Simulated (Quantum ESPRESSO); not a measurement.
# O on fcc sites of Ni(111): a series in the coverage, part 5 of 11

Wanted: a table for O on fcc sites of Ni(111) against the coverage, and what can be fitted to it.

Quantum ESPRESSO 7.5; plane-wave DFT, PBE, GBRV ultrasoft pseudopotentials.

So far. Step 2 (Relaxing cell and ions of the reference):  The last row is no step: it is a fresh SCF in the final cell with a new plane-wave basis, +0 meV from the row before. Step 5 (Relaxation with pw.x, 0 ML): The relaxation lowers the energy by 2 meV an atom. On the free atoms the largest force ends at 0.000 eV/Å.

### 6. SCF with pw.x, 0 ML

A run under open boundaries on these atoms gives the vacuum levels.

The input, m0.esm.in:

```
&control
  prefix = 'm0.esm'
  outdir = './out'
  pseudo_dir = './pseudo'
  calculation = 'scf'
  tprnfor = .true.
/
&system
  ibrav = 0
  nat = 3
  ntyp = 1
  ecutwfc = 40
  ecutrho = 200
  occupations = 'smearing'
  smearing = 'mv'
  degauss = 0.02
  assume_isolated = 'esm'
  esm_bc = 'bc1'
  nspin = 2
  starting_magnetization(1) = 0.12
/
&electrons
  conv_thr = 1e-07
  mixing_beta = 0.25
  electron_maxstep = 160
  mixing_mode = 'local-TF'
  mixing_ndim = 12
/
ATOMIC_SPECIES
  Ni  58.6934  ni_pbe_v1.4.uspp.F.UPF
CELL_PARAMETERS angstrom
  2.48728422466649 0.00000000000000 0.00000000000000
  1.24364211233325 2.15405132499346 0.00000000000000
  0.00000000000000 0.00000000000000 18.05197812365314
ATOMIC_POSITIONS crystal
  Ni  0.333333333300 0.333333333300 -0.110619539700
  Ni  0.666666666700 0.666666666700 0.000000000000
  Ni  0.000000000000 0.000000000000 0.110619539700
K_POINTS automatic
  10 10 1 0 0 0
```

Started as:

```sh
$ OMP_NUM_THREADS=1 mpirun -n 16 pw.x -nk 4 -in m0.esm.in > m0.esm.out
```

Log:

```text
[banner, memory and clock lines left out]
Program PWSCF v.7.5 starts
[citation notice left out]

[...]
Message from routine setup:
[...]
bravais-lattice index     =            0
     lattice parameter (alat)  =       4.7003  a.u.
     unit-cell volume          =     652.6838 (a.u.)^3
     number of atoms/cell      =            3
     number of atomic types    =            1
     number of electrons       =        54.00
     number of Kohn-Sham states=           32
     kinetic-energy cutoff     =      40.0000  Ry
     charge density cutoff     =     200.0000  Ry
     scf convergence threshold =      1.0E-07
     mixing beta               =       0.2500
     number of iterations used =           12  local-TF  mixing
     Exchange-correlation=  SLA  PW   PBX  PBC
                           (   1   4   3   4   0   0   0)

     Effective Screening Medium Method
     Boundary Conditions: Vacuum-Slab-Vacuum
     total charge in unit cell        =   0.0000
     grid points for fit at edges     =        4

[...]
PseudoPot. # 1 for Ni read from file:
     ./pseudo/ni_pbe_v1.4.uspp.F.UPF
     Pseudo is Ultrasoft + core correction, Zval = 18.0
     Generated by new atomic code, or converted to UPF format
     Using radial grid of  865 points,  6 beta functions with:
                l(1) =   0
                l(2) =   0
                l(3) =   1
                l(4) =   1
                l(5) =   2
                l(6) =   2
     Q(r) pseudized with 10 coefficients,  rinner =    0.980   0.980   0.980
                                                       0.980   0.980

     atomic species   valence    mass     pseudopotential
     Ni               18.00    58.69340     Ni( 1.00)

     Starting magnetic structure
     atomic species   magnetization
     Ni              0.120

     12 Sym. Ops., with inversion, found ( 6 have fractional translation)

[...]
number of k points=    14  Marzari-Vanderbilt smearing, width (Ry)=  0.0200
[...]
Dense  grid:    31209 G-vectors     FFT dimensions: (  24,  24, 160)

     Smooth grid:    22385 G-vectors     FFT dimensions: (  24,  24, 144)

     Check: negative core charge=   -0.000014
     Generating pointlists ...
     new r_m :   0.4079 (alat units)  1.9173 (a.u.) for type    1

     Initial potential from superposition of free atoms

     starting charge      48.0000, renormalised to      54.0000

     negative rho (up, down):  9.822E-04 7.717E-04
     Starting wfcs are   39 randomized atomic wfcs

     per-process dynamical memory:    16.1 Mb

     Self-consistent Calculation

     iteration #  1     ecut=    40.00 Ry     beta= 0.25
     Davidson diagonalization with overlap
     c_bands:  5 eigenvalues not converged
     c_bands:  4 eigenvalues not converged
     c_bands:  3 eigenvalues not converged
     ethr =  1.00E-02,  avg # of iterations = 29.4

     negative rho (up, down):  8.366E-02 7.832E-02

     total energy              =   -1031.61521395 Ry
     estimated scf accuracy    <     380.99259218 Ry

     total magnetization       =     0.07 Bohr mag/cell
     absolute magnetization    =     0.80 Bohr mag/cell

     iteration #  2     ecut=    40.00 Ry     beta= 0.25
[...]
negative rho (up, down):  1.094E-01 1.248E-01

[...]
total energy              =   -1015.93456452 Ry
     estimated scf accuracy    <      94.03471987 Ry

     total magnetization       =     1.30 Bohr mag/cell
     absolute magnetization    =     1.80 Bohr mag/cell

     iteration #  3     ecut=    40.00 Ry     beta= 0.25
[...]
negative rho (up, down):  7.878E-02 9.049E-02

[...]
total energy              =   -1029.66313582 Ry
     estimated scf accuracy    <       2.21482559 Ry

     total magnetization       =     1.25 Bohr mag/cell
     absolute magnetization    =     1.56 Bohr mag/cell

     iteration #  4     ecut=    40.00 Ry     beta= 0.25
[...]
negative rho (up, down):  3.739E-02 4.194E-02

[...]
total energy              =   -1029.59290292 Ry
     estimated scf accuracy    <       1.28584419 Ry

     total magnetization       =     1.26 Bohr mag/cell
     absolute magnetization    =     1.66 Bohr mag/cell

     iteration #  5     ecut=    40.00 Ry     beta= 0.25
[...]
negative rho (up, down):  2.247E-02 2.147E-02

[...]
total energy              =   -1029.78085634 Ry
     estimated scf accuracy    <       0.80425834 Ry

     total magnetization       =     1.82 Bohr mag/cell
     absolute magnetization    =     2.11 Bohr mag/cell

     iteration #  6     ecut=    40.00 Ry     beta= 0.25
[...]
negative rho (up, down):  1.650E-02 1.490E-02

[...]
total energy              =   -1029.58074770 Ry
     estimated scf accuracy    <       0.87427213 Ry

     total magnetization       =     1.94 Bohr mag/cell
     absolute magnetization    =     2.24 Bohr mag/cell

[...]
iteration # 30     ecut=    40.00 Ry     beta= 0.25
[...]
negative rho (up, down):  1.646E-04 2.115E-04

[...]
total energy              =   -1029.73869447 Ry
     estimated scf accuracy    <       0.00000159 Ry

     total magnetization       =     2.18 Bohr mag/cell
     absolute magnetization    =     2.54 Bohr mag/cell

     iteration # 31     ecut=    40.00 Ry     beta= 0.25
[...]
negative rho (up, down):  1.762E-04 2.306E-04

[...]
total energy              =   -1029.73868276 Ry
     estimated scf accuracy    <       0.00000065 Ry

     total magnetization       =     2.18 Bohr mag/cell
     absolute magnetization    =     2.54 Bohr mag/cell

     iteration # 32     ecut=    40.00 Ry     beta= 0.25
[...]
negative rho (up, down):  1.745E-04 2.309E-04

[...]
total energy              =   -1029.73869027 Ry
     estimated scf accuracy    <       0.00000020 Ry

     total magnetization       =     2.18 Bohr mag/cell
     absolute magnetization    =     2.54 Bohr mag/cell

     iteration # 33     ecut=    40.00 Ry     beta= 0.25
[...]
negative rho (up, down):  1.738E-04 2.289E-04

     Magnetic moment per site  (integrated on atomic sphere of radius R)
     atom   1 (R=0.408)  charge= 16.5732  magn=  0.7610
     atom   2 (R=0.408)  charge= 16.6443  magn=  0.8044
     atom   3 (R=0.408)  charge= 16.5732  magn=  0.7610

[...]
End of self-consistent calculation

 ------ SPIN UP ------------

          k = 0.0000 0.0000 0.0000 (  2829 PWs)   bands (ev):

  -108.9538-108.6050-108.6045 -69.3842 -69.2219 -69.2219 -68.9335 -68.9335
   -68.9330 -68.9330 -68.9129 -68.8971 -13.4529 -11.3629 -10.0429  -7.5567
    -7.5390  -7.5390  -7.5068  -7.3245  -7.3245  -7.1394  -7.1394  -6.4218
    -6.4218  -6.0884  -6.0487  -6.0487  -5.7614  -5.7614  -4.6871  -0.6259

          k = 0.0000 0.1155 0.0000 (  2802 PWs)   bands (ev):

  -108.9517-108.6029-108.6024 -69.3813 -69.2382 -69.2259 -68.9488 -68.9485
   -68.9373 -68.9367 -68.9102 -68.8963 -13.1134 -11.0485  -9.7893  -7.8107
    -7.5910  -7.5455  -7.4127  -7.2757  -7.2261  -7.1835  -7.0011  -6.6604
    -6.4578  -6.4023  -6.2458  -6.0490  -5.7583  -5.3162  -3.7980  -0.3183

[...]
the Fermi energy is    -5.0016 ev

!    total energy              =   -1029.73869740 Ry
     estimated scf accuracy    <       0.00000004 Ry
     smearing contrib. (-TS)   =      -0.00002000 Ry
     internal energy E=F+TS    =   -1029.73867740 Ry

     The total energy is F=E-TS. E is the sum of the following terms:
     one-electron contribution =    6346.12493018 Ry
     hartree contribution      =   -3183.43895294 Ry
     xc contribution           =    -106.57963364 Ry
     ewald contribution        =   -4085.84502101 Ry

     total magnetization       =     2.18 Bohr mag/cell
     absolute magnetization    =     2.54 Bohr mag/cell

     convergence has been achieved in  33 iterations

     negative rho (up, down):  1.738E-04 2.289E-04

     Forces acting on atoms (cartesian axes, Ry/au):

     atom    1 type  1   force =    -0.00000000   -0.00000000    0.00044490
     atom    2 type  1   force =     0.00000000    0.00000000    0.00000000
     atom    3 type  1   force =     0.00000000    0.00000000   -0.00044490

     Total force =     0.000629     Total SCF correction =     0.001192
     SCF correction compared to forces is large: reduce conv_thr to get better values

[...]
```

Run time: 18 s. Hardware: 16 MPI ranks of Arm Neoverse V2, shared host; peak memory 0.89 GiB.

This step gave:

* Fermi energy: -5.002 eV
* site moments: 0.761, 0.8044, 0.761 μB
* vacuum line at the lower end of the cell, over the Fermi level: 5.002 eV
* vacuum line at the upper end of the cell, over the Fermi level: 5.002 eV

Electrostatic potential energy of an electron; zero at the Fermi level. Potential energy, planar mean against z:

z (Å), potential energy, planar mean (eV) and a bar from the least value:
```
     -9.0        5.0 ##############################
     -8.5        5.0 ##############################
     -8.0        5.0 ##############################
     -7.5        5.0 ##############################
     -7.0        5.0 ##############################
     -6.5        5.0 ##############################
     -6.0        5.0 ##############################
     -5.5        5.0 ##############################
     -5.0        5.0 ##############################
     -4.5        4.9 ##############################
     -4.0        4.7 ##############################
     -3.5        4.1 #############################
     -3.0        1.5 ###########################
     -2.5       -9.1 ################
     -2.0      -25.2 
     -1.5       -9.5 ################
     -1.0       -0.7 ########################
     -0.5       -9.6 ################
      0.0      -25.6 
      0.5       -9.6 ################
      1.0       -0.7 ########################
      1.5       -9.5 ################
      2.0      -25.2 
      2.5       -9.1 ################
      3.0        1.5 ###########################
      3.5        4.1 #############################
      4.0        4.7 ##############################
      4.5        4.9 ##############################
      5.0        5.0 ##############################
      5.5        5.0 ##############################
      6.0        5.0 ##############################
      6.5        5.0 ##############################
      7.0        5.0 ##############################
      7.5        5.0 ##############################
      8.0        5.0 ##############################
      8.5        5.0 ##############################
```

The vacuum levels are read from the outermost 0.7 Å of the cell on either side.

Inside the slab this potential holds the local part of the pseudopotentials, which can be repulsive at the nuclei; only its value in the vacuum has a meaning of its own.

(Part 5 of 11 ends here.)

[Logs are printed without paths, hosts, clocks, repeated set-up lines and the standing remarks that a program may print on its own settings, such as how far it seeks lower states.]

[Hosts, paths, dates, database ids (printed as entryN), source tags and the programs' standing remarks are cut or masked in the printed files.]

[Maps of the electrostatic potential energy from the unnamed code leave out the sawtooth potential of an applied field or a dipole correction, so their vacuum need not be flat; planar profiles and work functions include it.]
